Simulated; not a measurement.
# Residual resistivity of an alloy: Nb(100) with 4 layers of random Nb-W, 2x2, part 2 of 2

Wanted: resistance against the alloy's length, first Nb(100) with 4 layers of random Nb-W, 2x2.

unnamed code; plane-wave DFT, PBE, PAW files; ballistic transport by layer matching (Landauer), zero bias; PAW set soft_1.

So far. Step 3 (With 8 alloy layers): Over the solved energies the transmission per spin lies between 3.83 and 4.08, out of 11.0 channels of the lead on average (up to 11.7).

## (4) With 12 alloy layers

In 12 layers a share of 0.75 of the sites is given to W at random. A fresh draw is used; the growth of the resistance with length is what counts.

System of this step: Nb(100) with 12 layers of random Nb-W, 2x2. The cell holds 88 atoms: 52 Nb and 36 W. Cell: a = 6.613 Å, b = 6.613 Å, c = 36.369 Å, α = 90.0°, β = 90.0°, γ = 90.0°. It derives from Nb. Regions: lead, 40 atoms (40 Nb); scattering region, 48 atoms (36 W and 12 Nb). The structure is stacked along c, and the current runs across the ab planes.

Input file input.yaml:

```yaml
crystal:
  lattice:
    - [6.6126, 0.0, 0.0]
    - [0.0, 6.6126, 0.0]
    - [0.0, 0.0, 36.3693]
  atoms:
    - { symbol: Nb, position: [0.0, 0.0, 0.0227272727] }
    - { symbol: Nb, position: [0.0, 0.5, 0.0227272727] }
    - { symbol: Nb, position: [0.5, 0.0, 0.0227272727] }
    - { symbol: Nb, position: [0.5, 0.5, 0.0227272727] }
    - { symbol: Nb, position: [0.25, 0.25, 0.0681818182] }
    - { symbol: Nb, position: [0.25, 0.75, 0.0681818182] }
    - { symbol: Nb, position: [0.75, 0.25, 0.0681818182] }
    - { symbol: Nb, position: [0.75, 0.75, 0.0681818182] }
    - { symbol: Nb, position: [0.0, 0.0, 0.1136363636] }
    - { symbol: Nb, position: [0.0, 0.5, 0.1136363636] }
    - { symbol: Nb, position: [0.5, 0.0, 0.1136363636] }
    - { symbol: Nb, position: [0.5, 0.5, 0.1136363636] }
    - { symbol: Nb, position: [0.25, 0.25, 0.1590909091] }
    - { symbol: Nb, position: [0.25, 0.75, 0.1590909091] }
    - { symbol: Nb, position: [0.75, 0.25, 0.1590909091] }
    - { symbol: Nb, position: [0.75, 0.75, 0.1590909091] }
    - { symbol: Nb, position: [0.0, 0.0, 0.2045454545] }
    - { symbol: Nb, position: [0.0, 0.5, 0.2045454545] }
    - { symbol: Nb, position: [0.5, 0.0, 0.2045454545] }
    - { symbol: Nb, position: [0.5, 0.5, 0.2045454545] }
    - { symbol: W, position: [0.25, 0.25, 0.25] }
    - { symbol: W, position: [0.25, 0.75, 0.25] }
    - { symbol: W, position: [0.75, 0.25, 0.25] }
    - { symbol: W, position: [0.75, 0.75, 0.25] }
    - { symbol: W, position: [0.0, 0.0, 0.2954545455] }
    - { symbol: W, position: [0.0, 0.5, 0.2954545455] }
    - { symbol: Nb, position: [0.5, 0.0, 0.2954545455] }
    - { symbol: W, position: [0.5, 0.5, 0.2954545455] }
    - { symbol: W, position: [0.25, 0.25, 0.3409090909] }
    - { symbol: W, position: [0.25, 0.75, 0.3409090909] }
    - { symbol: W, position: [0.75, 0.25, 0.3409090909] }
    - { symbol: W, position: [0.75, 0.75, 0.3409090909] }
    - { symbol: W, position: [0.0, 0.0, 0.3863636364] }
    - { symbol: Nb, position: [0.0, 0.5, 0.3863636364] }
    - { symbol: W, position: [0.5, 0.0, 0.3863636364] }
    - { symbol: W, position: [0.5, 0.5, 0.3863636364] }
    - { symbol: W, position: [0.25, 0.25, 0.4318181818] }
    - { symbol: W, position: [0.25, 0.75, 0.4318181818] }
    - { symbol: W, position: [0.75, 0.25, 0.4318181818] }
    - { symbol: W, position: [0.75, 0.75, 0.4318181818] }
    - { symbol: W, position: [0.0, 0.0, 0.4772727273] }
    - { symbol: W, position: [0.0, 0.5, 0.4772727273] }
    - { symbol: W, position: [0.5, 0.0, 0.4772727273] }
    - { symbol: Nb, position: [0.5, 0.5, 0.4772727273] }
    - { symbol: Nb, position: [0.25, 0.25, 0.5227272727] }
    - { symbol: W, position: [0.25, 0.75, 0.5227272727] }
    - { symbol: Nb, position: [0.75, 0.25, 0.5227272727] }
    - { symbol: Nb, position: [0.75, 0.75, 0.5227272727] }
    - { symbol: W, position: [0.0, 0.0, 0.5681818182] }
    - { symbol: W, position: [0.0, 0.5, 0.5681818182] }
    - { symbol: W, position: [0.5, 0.0, 0.5681818182] }
    - { symbol: W, position: [0.5, 0.5, 0.5681818182] }
    - { symbol: W, position: [0.25, 0.25, 0.6136363636] }
    - { symbol: W, position: [0.25, 0.75, 0.6136363636] }
    - { symbol: W, position: [0.75, 0.25, 0.6136363636] }
    - { symbol: W, position: [0.75, 0.75, 0.6136363636] }
    - { symbol: Nb, position: [0.0, 0.0, 0.6590909091] }
    - { symbol: Nb, position: [0.0, 0.5, 0.6590909091] }
    - { symbol: W, position: [0.5, 0.0, 0.6590909091] }
    - { symbol: Nb, position: [0.5, 0.5, 0.6590909091] }
    - { symbol: W, position: [0.25, 0.25, 0.7045454545] }
    - { symbol: Nb, position: [0.25, 0.75, 0.7045454545] }
    - { symbol: W, position: [0.75, 0.25, 0.7045454545] }
    - { symbol: W, position: [0.75, 0.75, 0.7045454545] }
    - { symbol: Nb, position: [0.0, 0.0, 0.75] }
    - { symbol: W, position: [0.0, 0.5, 0.75] }
    - { symbol: Nb, position: [0.5, 0.0, 0.75] }
    - { symbol: W, position: [0.5, 0.5, 0.75] }
    - { symbol: Nb, position: [0.25, 0.25, 0.7954545455] }
    - { symbol: Nb, position: [0.25, 0.75, 0.7954545455] }
    - { symbol: Nb, position: [0.75, 0.25, 0.7954545455] }
    - { symbol: Nb, position: [0.75, 0.75, 0.7954545455] }
    - { symbol: Nb, position: [0.0, 0.0, 0.8409090909] }
    - { symbol: Nb, position: [0.0, 0.5, 0.8409090909] }
    - { symbol: Nb, position: [0.5, 0.0, 0.8409090909] }
    - { symbol: Nb, position: [0.5, 0.5, 0.8409090909] }
    - { symbol: Nb, position: [0.25, 0.25, 0.8863636364] }
    - { symbol: Nb, position: [0.25, 0.75, 0.8863636364] }
    - { symbol: Nb, position: [0.75, 0.25, 0.8863636364] }
    - { symbol: Nb, position: [0.75, 0.75, 0.8863636364] }
    - { symbol: Nb, position: [0.0, 0.0, 0.9318181818] }
    - { symbol: Nb, position: [0.0, 0.5, 0.9318181818] }
    - { symbol: Nb, position: [0.5, 0.0, 0.9318181818] }
    - { symbol: Nb, position: [0.5, 0.5, 0.9318181818] }
    - { symbol: Nb, position: [0.25, 0.25, 0.9772727273] }
    - { symbol: Nb, position: [0.25, 0.75, 0.9772727273] }
    - { symbol: Nb, position: [0.75, 0.25, 0.9772727273] }
    - { symbol: Nb, position: [0.75, 0.75, 0.9772727273] }
kpoints:
  mp_grid: { grid: [4, 4, 1] }
hamiltonian:
  xc: pbe
  pseudopotentials: { kind: paw, paw: { folder: soft_1 } }
scf:
  occupations: { method: fermi_dirac, width: 0.1 }
output:
  transmission: { leads: [[0, 4]], kmesh: [8, 8], e_range: [-0.05, 0.05], de: 0.05 }
  write_potential: true
  write_density: true
  volumetric_format: npy
```

Command:

```console
dft run input.yaml --threads 4 --pin off --max-ram 15360MiB --backend cpu --events-out ev --progress --plain --runs-dir out
```

Numbers of over 12 decimals in the logs are rounded to 6 here.

Log:

```text
[...]
Crystal: 88 atoms, lattice volume = 1590.301 Å³
Basis set: ecut = 420 eV, 31009 PW (Γ)
Bands: 708, of which v1, the nominal top of the filled ones, is band 590 counted from 1 (589 counted from 0)
Symmetry: 1 space group operations
[...]
k-points: 10 of 16 (time reversal used)
[...]
SCF iter   1: F=—  HF=-610729.988705 eV  |F-HF|=—  |Δ(HF+E_count)|=         —  Δρ=1.15e-1  dr2=8.81e3  ethr=3.10e-3  ⟨swp⟩=6.5  Hψ=28908  notcnv=0
[...]
SCF iter  11: F=-610612.550091 eV  HF=-610612.550091 eV  |F-HF|=2.84e-8  |Δ(HF+E_count)|=   2.50e-8  Δρ=4.59e-7  dr2=3.00e-8  ethr=8.47e-12  ⟨swp⟩=15.5  Hψ=26324  notcnv=0
SCF 1 converged in 11 iterations: F = -610612.550091 eV  dr2 = 3.00e-8
[...]
transmission: 222 of 2210 steps passed
transmission: 444 of 2210 steps passed
[...]
transmission: 2210 of 2210 steps passed
SCF converged after 11 iterations
Free energy (F): -610612.550091 eV
[...]
Internal energy: -610609.887601 eV  (E = F + TS)
E sigma→0 (E₀):  -610611.218846 eV
Entropy (-TS):   -2.662490 eV (-30.256 meV/atom)
Fermi energy:    18.218828 eV
[...]
--- Band table (eV; the first three rows and the last of 10) ---
  k-point 0: bands = [... 586 lower, 18.6336, 18.6407, 18.6426, 18.6554, 18.6580, 18.6660, 18.6892, 18.6965, ... 114 higher]
  k-point 1: bands = [... 586 lower, 18.3715, 18.3846, 18.4161, 18.4419, 18.4583, 18.5007, 18.5527, 18.5584, ... 114 higher]
  k-point 2: bands = [... 586 lower, 18.1544, 18.1587, 18.2052, 18.2105, 18.2144, 18.2184, 18.2409, 18.2518, ... 114 higher]
  k-point 9: bands = [... 586 lower, 17.3981, 17.3992, 17.5708, 17.5723, 17.5879, 17.5911, 17.7085, 17.7118, ... 114 higher]
--- Transmission ---
  basis      : 385 plane waves across, 65 finite elements along
  points     : 34, standing for a mesh of 8 x 8
[...]
channels       : 1.085938e1 a spin
[...]
junction   : crystal 0 to crystal 0, 0.70 to 35.41 Å
    transmission   : 3.373885e0 a spin
[...]
```

Wall time 35 min (4 threads of Arm Neoverse V2, shared host); peak memory 9 GiB; 2.1 h of CPU time.

Numbers from this step:

```
free energy                                   : -610612.5501 eV
energy at zero smearing                       : -610611.2188 eV
Fermi energy                                  : 18.22 eV
transmission per spin nearest the Fermi level : 3.374
step of the lead's potential                  : 5.4 meV
```

Per spin. The transmission, zone mean by energy, zero at the Fermi level:

| energy (eV) | transmission, zone mean |
| --- | --- |
| -0.0500 | 3.52 |
| 0.0000 | 3.37 |
| 0.0500 | 3.32 |

Over the solved energies the transmission per spin lies between 3.32 and 3.52, out of 10.9 channels of the lead on average (up to 11.7).

## (5) Resistance against length

This step: plane-wave DFT, PBE, PAW files; ballistic transport by layer matching (Landauer), zero bias; residual resistivity from the slope of the area resistance, atoms on the host's lattice; PAW set soft_1.

This step gave:

| Item | Value |
| --- | --- |
| resistivity | 48.56 µΩ cm |
| intercept | 0.2087 fΩ m² |
| scatter about the fit | 0.04453 fΩ m² |

Resistance, by row:

| run | length (Å) | T | channels N | RA (fΩ m²) |
| --- | --- | --- | --- | --- |
| n4 | 6.613 | 5.571 | 10.96 | 0.4983 |
| n8 | 13.23 | 3.953 | 10.98 | 0.9138 |
| n12 | 19.84 | 3.404 | 10.9 | 1.14 |

Area resistance against length of the alloy:

| length of the alloy (Å) | area resistance (fΩ m²) |
| --- | --- |
| 6.61 | 0.498 |
| 13.23 | 0.914 |
| 19.84 | 1.14 |

The area resistance goes from 0.50 to 1.1 fΩ m² between 6.6 and 19.8 Å, a slope of 49 µΩ cm.

By hand from the end points: (1.140 − 0.4983) fΩ m² / (19.84 − 6.61) Å = 49 µΩ cm, since 1 fΩ m² per Å is 1000 µΩ cm.

## (6) What came out

```
resistivity from the slope  : 48.6 µΩ cm
area resistance over 6.61 Å : 0.498 fΩ m²
area resistance over 13.2 Å : 0.914 fΩ m²
area resistance over 19.8 Å : 1.14 fΩ m²
```

What this shows: The slope gives 49 µΩ cm. The points scatter by 0.045 fΩ m² about the line, with one random draw a length in a 2x2 cell, so the slope is a rough value. Read with a model of isotropic scattering on a spherical Fermi surface and the lead's 1.9×10¹⁵ S/m², this slope means a mean free path near 8.0 Å (a rough figure, since the alloy's own channel count differs); over these lengths the model's slope is within 3 % of its bulk resistivity. The atoms sit on the host's lattice, so scattering by size misfit is left out. Spin-orbit coupling is left out, which matters for W.

[Logs are printed without paths, hosts, clocks, repeated set-up lines and the standing remarks that a program may print on its own settings, such as how far it seeks lower states.]

[Hosts, paths, dates, database ids (printed as entryN), source tags and the programs' standing remarks are cut or masked in the printed files.]
